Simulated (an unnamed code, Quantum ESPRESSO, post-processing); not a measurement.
# 2H-LaI2, 1 layer: response to a perpendicular field, part 5 of 6

Aim: how 2H-LaI2, 1 layer screens a field along its normal, and what the field does to its bands.

Quantum ESPRESSO 7.5; plane-wave DFT, PBE, GBRV ultrasoft pseudopotentials; geometry and cross-check by the unnamed code with PAW datasets.

So far. Step 12 (Electrostatic potential): The slope in the vacuum is 0.400 eV/Å for an applied 0.40 V/Å, as it should be. Step 13 (Bands along a path: field 0.4 V/Å): Upper empty bands that drop with the field can be states of the vacuum, held by the sawtooth; they depend on the cell's width.

## (14) Valence density

plot_num = 0 writes the valence density.

Input file f0.rho.in:

```
&inputpp
  prefix = 'f0'
  outdir = './out'
  filplot = 'f0.rho.dat'
  plot_num = 0
/
```

Command:

```
$ OMP_NUM_THREADS=1 mpirun -n 4 pp.x -in f0.rho.in > f0.rho.out
```

Numbers of over 12 decimals in the logs are rounded to 6 here.

The log of the run:

```text
[banner, memory and clock lines left out]
Program POST-PROC v.7.5 starts

          URL

     ./out/f0.save/

     IMPORTANT: XC functional enforced from input :
     Exchange-correlation= PBE
                           (   1   4   3   4   0   0   0)
     Any further DFT definition will be discarded
     Please, verify this is what you really want

     Check: negative core charge=   -0.000002

     negative rho (up, down):  4.929E-02 0.000E+00

     Adding external electric field

     Computed dipole along edir(3) :
        Dipole                0.0000 Ry au,          0.0000 Debye
        Dipole field          0.0000 Ry au,

        Potential amp.       -0.0000 Ry
        Total length         38.8092 bohr

     Calling punch_plot, plot_num =   0
     Writing data to file  f0.rho.dat
     Message from routine chdens:
     namelist plot not found or invalid, exiting
```

Hardware: 4 MPI ranks of Arm Neoverse V2, shared host.

Numbers from this step:

| Item | Value |
| --- | --- |
| electrons by integration | 25.00 e |

The valence density, planar mean oscillates, so the rows of the table below give means over windows of 1 Å about each position, cut where the curve ends. Its maxima inside the range that stand out by 2 % of the span (Å: e/Å³): 8.7: 0.235, 10.4: 0.361, 11.0: 0.361, 12.7: 0.235. Its minima: 9.6: 0.199, 10.7: 0.348, 11.8: 0.199.

Mean over planes. Table of valence density, planar mean by z; means over each step:

```tsv
z (Å)	valence density, planar mean (e/Å³)
4	3.7e-6
5	7.0e-5
6	0.00141
7	0.0270
8	0.165
9	0.219
10	0.283
11	0.337
12	0.214
13	0.207
14	0.0712
15	0.00456
16	2.3e-4
17	1.1e-5
```

Valence density in the ca plane at fractional y = 0.667, with atoms of I within 0.2 Å of it. It is the smooth field of the valence electrons, not physical close to the nuclei.

Ten steps, logarithmic in the rise over the least value, from '0' (0.0 e/Å³) to '9' (1.3 e/Å³), each cell a mean:
```
00000000000000011234444456654444322100000000
00000000000000001123333566654333221000000000
00000000000000011233444456654444322100000000
00000000000000013456655455545566543210000000
00000000000000134677876544456778765310000000
00000000000000246787787644457877886421000000
00000000000001246879878654467789687531000000
00000000000001246879978654467789687531000000
00000000000000246787787644457877886421000000
00000000000000134678876544456788765310000000
00000000000000013456665455545566543210000000
```
Columns run along c (16.0 Å, from fractional 0.08 to 0.83 of the cell), rows up along a (4.3 Å). Atoms in or near the plane, at fractional coordinates: I at (0.40, 0.33), I at (0.60, 0.33).

The density integrates to 25.000 electrons, as the 25 of the input ask.

## (15) Density by pp.x

Input file f2.rho.in:

```
&inputpp
  prefix = 'f2'
  outdir = './out'
  filplot = 'f2.rho.dat'
  plot_num = 0
/
```

Command:

```
$ OMP_NUM_THREADS=1 mpirun -n 4 pp.x -in f2.rho.in > f2.rho.out
```

Hardware: 4 MPI ranks.

## (16) Charge moved by a field of 0.2 V/Å

Numbers from this step:

- largest charge moved across a plane: 0.001035 e/Å²
- dipole step: -1.199 eV

The planar mean oscillates, so the rows of the table below give means over windows of 1 Å about each position, cut where the curve ends. Its maxima inside the range that stand out by 2 % of the span (Å: e/Å³): 7.5: 6.7e-4, 10.5: 7.1e-5, 11.7: 1.5e-4. Its minima: 9.7: -1.5e-4, 10.9: -6.8e-5, 13.9: -6.7e-4.

Planar mean against z; means over each step:

z (Å), planar mean (e/Å³) and a bar from the least value:
```
        2    0.00000 #################
        3    0.00000 #################
        4    0.00000 #################
        5    0.00001 #################
        6    0.00009 ###################
        7    0.00046 ##############################
        8    0.00041 #############################
        9    0.00005 ##################
       10   -0.00006 ###############
       11    0.00001 #################
       12    0.00004 ##################
       13   -0.00023 ##########
       14   -0.00058 
       15   -0.00018 ###########
       16   -0.00002 ################
       17    0.00000 #################
       18    0.00000 #################
       19    0.00000 #################
```

Running integral, electrons below z against z:

```tsv
z (Å)	running integral, electrons below z (e/Å²)
3	6.1e-8
4	5.1e-7
5	4.8e-6
6	4.3e-5
7	2.9e-4
8	8.6e-4
9	0.00103
10	9.5e-4
11	9.5e-4
12	0.00103
13	9.3e-4
14	4.4e-4
15	6.8e-5
16	7.2e-6
17	6.4e-7
18	5.8e-8
```

## (17) Polarisability from the dipole between 0 and 0.1 V/A

Read from the output:

| Property | Result |
| --- | --- |
| change of slope in the vacuum | 0.10000 eV/Å |
| polarisability a cell | 7.810 Å³ |
| sheet polarisability 4πα/A | 6.000 Å |

Table of change of the potential energy, second field less first by z:

z (Å), change of the potential energy, second field less first (eV) and a bar from the least value:
```
        0     -0.384 #######
        1     -0.669 
        2     -0.569 ##
        3     -0.469 #####
        4     -0.369 #######
        5     -0.269 #########
        6     -0.170 ############
        7     -0.081 ##############
        8     -0.031 ###############
        9     -0.018 ###############
       10     -0.009 ###############
       11      0.004 ################
       12      0.016 ################
       13      0.024 ################
       14      0.056 #################
       15      0.135 ###################
       16      0.232 #####################
       17      0.331 #######################
       18      0.431 #########################
       19      0.531 ############################
       20      0.631 ##############################
       21      0.283 ######################
```

## (18) Dipole against field

Table of dipole along the normal, dipole moment by applied field:

```tsv
applied field (V/Å)	dipole along the normal, dipole moment (e·Å)
0.000	0
0.100	0.0542
0.200	0.108
0.400	0.217
```

## (19) The same in the unnamed code: field 0.1 V/Å

A second code with its own PAW datasets, on the same atoms.

Level of this step: plane-wave DFT, PBE, unnamed-code PAW (unnamed code).

Input file input.yaml:

```yaml
crystal:
  lattice:
    - [4.3460741432, 0.0, 0.0]
    - [-2.1730370716, 3.7638106147, 0.0]
    - [0.0, 0.0, 21.3926448915]
  atoms:
    - { symbol: I, position: [0.3333333333, 0.6666666667, 0.4028213861] }
    - { symbol: La, position: [0.0, 0.0, 0.4999998959] }
    - { symbol: I, position: [0.3333333333, 0.6666666667, 0.5971787181] }
kpoints:
  mp_grid: { grid: [6, 6, 1] }
hamiltonian:
  xc: pbe
scf:
  occupations: { method: fermi_dirac, width: 0.054 }
  convergence: { dr2_threshold: 1.0e-09 }
efield:
  axis: 3
  dipole_correction: true
  ramp_position: 0.97
  ramp_width: 0.04
  amplitude: 0.1
output:
  write_potential: true
  write_density: true
  volumetric_format: npy
```

Command:

```
$ dft run input.yaml --threads 4 --pin off --max-ram 8192MiB --backend cpu --events-out ev --progress --plain --runs-dir out
```

The log of the run:

```text
[...]
Crystal: 3 atoms, lattice volume = 349.937 Å³
Basis set: ecut = 420 eV, 6893 PW (Γ)
Bands: 27, of which v1, the nominal top of the filled ones, is band 23 counted from 1 (22 counted from 0)
Symmetry: 6 space group operations
k-points: 7 of 36 (time reversal used)
[...]
SCF iter  13: F=-21280.094818 eV  HF=-21280.094818 eV  |F-HF|=4.30e-9  |Δ(HF+E_count)|=   1.06e-8  Δρ=3.16e-7  dr2=3.61e-10  ethr=2.22e-12  p=0.054 e·Å  D=2.81e-2 V/Å  ΔV_dip=-0.60 eV  dr2_dipole=1.38e-12  V_vac-E_F(+/−)=4.48/3.10 eV  ⟨swp⟩=4.9  Hψ=615  notcnv=0
SCF 1 converged in 13 iterations: F = -21280.094818 eV  dr2 = 3.61e-10
[...]
WARN: The output density's exchange-correlation potential varies sharply where the density is thin. Do not read a vacuum level from v_tot or v_xc, or from such a field of the output density. On a cell that repeats whose density bears no net charge and no dipole along the vacuum's axis use v_es (v_loc + v_h of the components); under efield.dipole_correction with no amplitude use v_es + v_field, which holds any externa [...]
SCF converged after 13 iterations
Free energy (F): -21280.094818 eV
[...]
Internal energy: -21280.047441 eV  (E = F + TS)
E sigma→0 (E₀):  -21280.071130 eV
Entropy (-TS):   -0.047377 eV (-15.792 meV/atom)
Fermi energy:    0.424455 eV
Dipole field:    D = 0.028051 V/Å  (p = 0.054248 e·Å, saw-weighted, corrected)
Work function:   not extracted (applied field tilts the vacuum); planar V_es + V_field profile in the machine report
[...]
--- Band table (eV; the first three rows and the last of 7) ---
  k-point 0: bands = [... 19 lower, -2.7906, -2.6627, -2.6627, 0.7435, 1.1156, 1.4220, 1.4220, 1.5352]
  k-point 1: bands = [... 19 lower, -2.8464, -2.7645, -2.7307, 0.5723, 1.2596, 1.3773, 1.4352, 1.4562]
  k-point 2: bands = [... 19 lower, -3.1435, -2.9330, -2.7630, 0.2901, 1.3122, 1.3615, 1.3665, 1.5319]
  k-point 6: bands = [... 19 lower, -3.6489, -3.2985, -3.1185, 0.7460, 1.2299, 1.3612, 1.4046, 1.4848]
```

Elapsed: 3 s, on 4 threads; peak memory 0.58 GiB; 11 s of CPU time.

Numbers from this step:

- free energy: -21280.0948 eV
- energy at zero smearing: -21280.0711 eV
- smearing term TS: 0.04738 eV
- Fermi energy: 0.4245 eV
- dipole along the normal: 0.05425 e·Å

At 0.1 V/Å the unnamed code's dipole is 0.0542 e Å against 0.0542 from pw.x.

## (20) Cross-check with the unnamed code: field -0.1 V/Å

input.yaml, as its differences from the input of step 19:

```diff
@@ -21,3 +21,3 @@
   ramp_width: 0.04
-  amplitude: 0.1
+  amplitude: -0.1
 output:
```

The log of the run:

```text
[...]
Crystal: 3 atoms, lattice volume = 349.937 Å³
Basis set: ecut = 420 eV, 6893 PW (Γ)
Bands: 27, of which v1, the nominal top of the filled ones, is band 23 counted from 1 (22 counted from 0)
Symmetry: 6 space group operations
k-points: 7 of 36 (time reversal used)
[...]
--- Band table (eV; the first three rows and the last of 7) ---
  k-point 0: bands = [... 19 lower, -2.8214, -2.6935, -2.6935, 0.7127, 1.0848, 1.3912, 1.3912, 1.5044]
  k-point 1: bands = [... 19 lower, -2.8771, -2.7953, -2.7615, 0.5415, 1.2289, 1.3465, 1.4045, 1.4254]
  k-point 2: bands = [... 19 lower, -3.1743, -2.9637, -2.7938, 0.2594, 1.2814, 1.3307, 1.3357, 1.5011]
  k-point 6: bands = [... 19 lower, -3.6796, -3.3293, -3.1493, 0.7152, 1.1991, 1.3305, 1.3738, 1.4540]
[key lines of the parts left out:]
SCF converged after 13 iterations
Free energy (F): -21280.094820 eV
Fermi energy:    0.393672 eV
Dipole field:    D = -0.028059 V/Å  (p = -0.054263 e·Å, saw-weighted, corrected)
```

Elapsed: 3 s, on 4 threads; peak memory 0.58 GiB.

This step gave:

```
Fermi energy            : 0.3937 eV
dipole along the normal : -0.05426 e·Å
```

## (21) Dipole against field, the unnamed code

Table of dipole along the normal, dipole moment by applied field:

```tsv
applied field (V/Å)	dipole along the normal, dipole moment (e·Å)
-0.1000	-0.0543
0.0000	-8.5e-6
0.1000	0.0542
```

## (22) Self-consistent run

Level of this step: plane-wave DFT, PBE, GBRV ultrasoft pseudopotentials (Quantum ESPRESSO 7.5).

Input file f1.w0.in:

```
&control
  prefix = 'f1.w0'
  outdir = './out'
  pseudo_dir = './pseudo'
  calculation = 'scf'
  tprnfor = .true.
  tefield = .true.
  dipfield = .true.
/
&system
  ibrav = 0
  nat = 3
  ntyp = 2
  ecutwfc = 40
  ecutrho = 200
  occupations = 'smearing'
  smearing = 'fd'
  degauss = 0.004
  edir = 3
  emaxpos = 0.97
  eopreg = 0.04
  eamp = 0.00194469
  nosym = .true.
/
&electrons
  conv_thr = 1e-09
  mixing_beta = 0.4
  electron_maxstep = 120
  mixing_mode = 'plain'
  diagonalization = 'ppcg'
/
ATOMIC_SPECIES
  I   126.9045  i_pbe_v1.uspp.F.UPF
  La  138.9055  la_pbe_v1.uspp.F.UPF
CELL_PARAMETERS angstrom
  4.34607414316444 0.00000000000000 -0.00000000000000
  -2.17303707158222 3.76381061471109 -0.00000000000000
  -0.00000000000000 -0.00000000000000 21.39264489150000
ATOMIC_POSITIONS crystal
  I   0.333333333333 0.666666666667 0.402821386060
  La  -0.000000000000 -0.000000000000 0.499999895871
  I   0.333333333333 0.666666666667 0.597178718069
K_POINTS automatic
  6 6 1 0 0 0
```

Command:

```
$ OMP_NUM_THREADS=1 mpirun -n 4 pw.x -nk 2 -in f1.w0.in > f1.w0.out
```

The log of the run:

```text
[banner, memory and clock lines left out]
Program PWSCF v.7.5 starts

          URL

 %%%%%%%%%%%%%%%%%%%%%%%%%%%%%%%%%%%%%%%%%%%%%%%%%%%%%%%%%%%%%%%%%%%%%%%%%%%%%%
     Error in routine iosys (1):
     PPCG diagonalization not supported anymore (Dec. 2024)
 %%%%%%%%%%%%%%%%%%%%%%%%%%%%%%%%%%%%%%%%%%%%%%%%%%%%%%%%%%%%%%%%%%%%%%%%%%%%%%

     stopping ...
[the rest left out]
```

Hardware: 4 MPI ranks.

The program refused the input before any cycle.

The fault put into the input: an eigensolver that this release has dropped (electrons.diagonalization = "ppcg").

The message: “iosys (1): PPCG diagonalization not supported anymore (Dec. 2024)”. This release no longer has that solver; david, paro or rmm-davidson serve.

(Continued in part 6 of 6.)

[Logs are printed without paths, hosts, clocks, repeated set-up lines and the standing remarks that a program may print on its own settings, such as how far it seeks lower states.]

[Hosts, paths, dates, database ids (printed as entryN), source tags and the programs' standing remarks are cut or masked in the printed files.]

[Maps of the electrostatic potential energy from the unnamed code leave out the sawtooth potential of an applied field or a dipole correction, so their vacuum need not be flat; planar profiles and work functions include it.]
